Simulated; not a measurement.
Computed results, one entry a study.

**Al(111) / 6.0 Å vacuum / Au(111): current against voltage**

The cell holds 22 atoms: 11 Al and 11 Au. Cell: a = 2.862 Å, b = 2.862 Å, c = 67.270 Å, α = 90.0°, β = 90.0°, γ = 120.0°. It derives from Al and Au. Regions: left lead, 11 atoms (11 Al); right lead, 11 atoms (11 Au). Vacuum lies along c.

```
method                    : plane-wave DFT, PBEsol, PAW files; density and current solved under bias between two reservoirs (Landauer), atoms on ideal sites; PAW set soft_1 (and 1 further level or step)
program                   : unnamed code
settings of one run       : cutoff 420 eV, 8×8×1 k-mesh, Fermi-Dirac occupations, smearing width 0.1 eV, left face Al(111), right face Au(111), gap 6 A, plane to plane, PAW set soft 1
cost                      : 2 runs, 6.9 min in all on 4 threads of Arm Neoverse V1, shared host (the runs of this entry)
notes                     : The program’s warnings: xc potential rough in thin density. Spin-orbit coupling is left out, which matters for Au.
conductance at 0 V        : 6.4e12 S/m²
current density at -1 V   : -6.90e12 A/m²
current density at -0.5 V : -3.24e12 A/m²
current density at 0.5 V  : 2.83e12 A/m²
current density at 1 V    : 5.46e12 A/m²
voltage drop at 1 V       : 0.990 V
```

The junction passes 5.5e12 A/m² at 1 V and has a conductance of 6.4e12 S/m² at 0 V. With 0.0059 G0 per surface cell the junction is in the tunnelling regime.

[Logs are printed without paths, hosts, clocks, repeated set-up lines and the standing remarks that a program may print on its own settings, such as how far it seeks lower states.]

[Hosts, paths, dates, database ids (printed as entryN), source tags and the programs' standing remarks are cut or masked in the printed files.]
